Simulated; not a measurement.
Entries from a set of simulations; values are calculated unless marked as measured.

### 2H-TaSe2 hexagonal flake, bare edges (126 atoms): a short ab initio trajectory

The cell holds 126 atoms: 84 Se and 42 Ta. Cell: a = 31.783 Å, b = 30.580 Å, c = 13.340 Å, α = 90.0°, β = 90.0°, γ = 90.0°. It derives from TaSe2 (2H-TaSe2). 2H-TaSe2 (a = 3.43 A), rectangular cell with x along the armchair direction; hexagon of inner radius 11 A, 10 A of vacuum; not relaxed, displaced by a Gaussian of 0.02 A. Vacuum lies along a, b and c.

* method: Kohn-Sham DFT, PBE, PAW (set soft_2, large core), plane waves
* program: unnamed code
* settings of one run: cutoff 420 eV, 1×1×1 k-mesh, Gaussian occupations, smearing width 0.025 eV
* cost: 2 runs, 3.1 min in all on 1 × NVIDIA GB200 with 32 threads of Arm Neoverse V2, shared host (the runs of this entry)
* notes: The program’s warnings: datasets by core, open shared shell at semilocal close and xc potential rough in thin density. The run spans 0.21 ps, too short for its means to be equilibrium values. 3 levels are partly filled, by over 2 % (at Γ alone): no clear gap opens at this level. Levels of broken or missing bonds inside a gap of the host would look the same. The main run has no spin polarisation, so any moments at edges, vacancies or dangling bonds can’t form in it. No spin–orbit coupling is included, so levels derived from the heavy atoms are approximate.
* mean temperature, second half: 429.3 K
* temperature swing, second half: 103.8 K
* slope of the conserved energy against time, by least squares: -0.2084 meV/atom/ps
* free energy per atom: -5030.1248 eV/atom
* r.m.s. force component: 0.4743 eV/Å
* wall time of the 2 DFT runs: 3.1 min

Over the second half of 208 fs the temperature averages 429 K with swings of 104 K r.m.s. The conserved energy stays within 0.060 meV/atom, peak to peak. The mean temperature of 429 K lies well off the 300 K of the input, so the thermostat hasn't yet brought the run to equilibrium.

[Hosts, paths, dates, database ids (printed as entryN), source tags and the programs' standing remarks are cut or masked in the printed files.]
